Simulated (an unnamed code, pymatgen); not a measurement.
## Powder pattern of MgPbF4

Space group P4/mmm (no. 123), a = 3.8176 Å, c = 5.7790 Å.

| site | atom | x | y | z |
| --- | --- | --- | --- | --- |
| 1c | Pb | 1/2 | 1/2 | 0 |
| 1b | Mg | 0 | 0 | 1/2 |
| 4i | F | 0 | 1/2 | 0.2863 |

The structure is made up (other elements in a known structure type) and was relaxed with DFT (PBE) in that symmetry; it need not be stable.

Q: Which lines appear with Cu Kα (mean) X-rays, λ = 1.54184 Å between 10° and 80°, and how strong are they (lines of intensity 1 or more; isotropic B of 1.02 Å² (Pb), 1.56 Å² (Mg) and 1.9 Å² (F))?

```csv
2θ (°),d (Å),I,hkl
15.332,5.7790,48.4,001
23.301,3.8176,47.2,100
28.012,3.1853,100.0,101
30.948,2.8895,9.2,002
33.187,2.6995,13.9,110
36.746,2.4458,35.0,111
39.097,2.3040,24.5,102
46.011,1.9726,39.3,112
47.181,1.9263,5.4,003
47.641,1.9088,18.3,200
50.344,1.8125,9.7,201
53.264,1.7198,15.2,103
53.686,1.7073,9.3,210
56.178,1.6373,25.5,211
57.900,1.5927,6.7,202
58.898,1.5680,4.3,113
63.266,1.4699,10.9,212
64.498,1.4448,2.6,004
69.302,1.3559,5.7,203
69.575,1.3512,4.0,104
69.663,1.3497,4.7,220
71.823,1.3144,3.2,221
74.223,1.2777,10.1,213
74.489,1.2738,3.7,114
74.575,1.2725,1.6,300
76.680,1.2428,4.5,301
78.160,1.2229,2.8,222
79.373,1.2072,2.5,310
```

The strongest lines are 101 at 28.01°, 001 at 15.33° and 100 at 23.30°. Calculated with pymatgen: kinematic powder X-ray diffraction, neutral independent atoms without anomalous dispersion, Lorentz-polarisation factor of an unpolarised beam without monochromator.

Intensity goes as |F|² × multiplicity × Lorentz-polarisation factor, with F = Σ f exp(−B s²) × Σ exp 2πi(hx + ky + lz) over the elements, s = sin θ/λ (f in electrons):

| hkl | s (Å⁻¹) | Pb: f·T × phase sum | Mg: f·T × phase sum | F: f·T × phase sum | abs F | m | LP | I |
| --- | --- | --- | --- | --- | --- | --- | --- | --- |
| 101 | 0.157 | 71.27 × (-1.00) | 9.04 × (-1.00) | 7.09 × (0.00) | 80.3 | 8 | 31.3 | 100.0 |
| 111 | 0.204 | 66.32 × (1.00) | 8.13 × (-1.00) | 6.11 × (0.91) | 63.7 | 8 | 17.4 | 35.0 |
| 201 | 0.276 | 58.74 × (1.00) | 6.86 × (-1.00) | 4.69 × (-0.91) | 47.6 | 8 | 8.6 | 9.7 |

For 101, |F| is 74 % of what all atoms in phase would give; for 201 it is 56 %.

Predict the lines for neutrons of λ = 1.225 Å, 5° to 70° (lines of intensity 1 or more), with isotropic B of 0.57 Å² (Pb), 0.94 Å² (Mg) and 1.12 Å² (F).

```tsv
2θ (°)	d (Å)	I	hkl
18.465	3.8176	2.7	100
22.173	3.1853	48.9	101
24.476	2.8895	1.3	002
26.229	2.6995	4.5	110
29.006	2.4458	11.0	111
30.834	2.3040	2.0	102
36.180	1.9726	100.0	112
37.079	1.9263	6.5	003
37.432	1.9088	52.9	200
41.727	1.7198	13.8	103
42.048	1.7073	1.1	210
43.935	1.6373	24.8	211
45.235	1.5927	1.2	202
45.986	1.5680	4.6	113
49.253	1.4699	1.7	212
50.168	1.4448	8.5	004
53.710	1.3559	12.2	203
53.975	1.3497	24.7	220
57.290	1.2777	14.7	213
59.057	1.2428	6.9	301
60.976	1.2072	1.2	310
62.438	1.1817	4.8	311
64.002	1.1558	1.4	005
64.240	1.1520	20.5	204
66.715	1.1139	56.1	312
67.241	1.1062	5.4	105
67.298	1.1054	7.7	223
67.473	1.1029	1.0	214
```

The strongest lines are 112 at 36.18°, 312 at 66.72° and 200 at 37.43°. Calculated with pymatgen: kinematic powder neutron diffraction, constant wavelength, bound coherent scattering lengths of natural elements, Lorentz factor 1/(sin² θ cos θ), nuclear scattering alone.

Intensity goes as |F|² × multiplicity × Lorentz factor, with F = Σ b exp(−B s²) × Σ exp 2πi(hx + ky + lz) over the elements, s = sin θ/λ (b in fm):

| hkl | s (Å⁻¹) | Pb: b·T × phase sum | Mg: b·T × phase sum | F: b·T × phase sum | abs F | m | L | I |
| --- | --- | --- | --- | --- | --- | --- | --- | --- |
| 112 | 0.253 | 9.07 × (1.00) | 5.06 × (1.00) | 5.26 × (3.59) | 33.0 | 8 | 10.9 | 100.0 |
| 103 | 0.291 | 8.96 × (-1.00) | 4.96 × (-1.00) | 5.14 × (0.00) | 13.9 | 8 | 8.4 | 13.8 |
| 202 | 0.314 | 8.89 × (1.00) | 4.90 × (1.00) | 5.06 × (-3.59) | 4.4 | 8 | 7.3 | 1.2 |

For 112, |F| is 94 % of what all atoms in phase would give; for 202 it is 13 %.

Scattering powers: Pb Z = 82, b = 9.405 fm, Mg Z = 12, b = 5.375 fm and F Z = 9, b = 5.654 fm.

What the underlying runs cost (MgPbF4), all on 4 threads of Arm Neoverse V1, shared host:

| program | run | level | atoms | k-mesh | cutoff | wall time |
| --- | --- | --- | --- | --- | --- | --- |
| pymatgen | X-ray powder pattern | – | – | – | – | 1.6 s |
| pymatgen | neutron powder pattern | – | – | – | – | 1.6 s |
| unnamed code | cell relaxation | PBE | 6 | 7×7×5 | 420 eV | 9.7 s |

[Logs are printed without paths, hosts, clocks, repeated set-up lines and the standing remarks that a program may print on its own settings, such as how far it seeks lower states.]

[A formula made up here can match a known compound.]
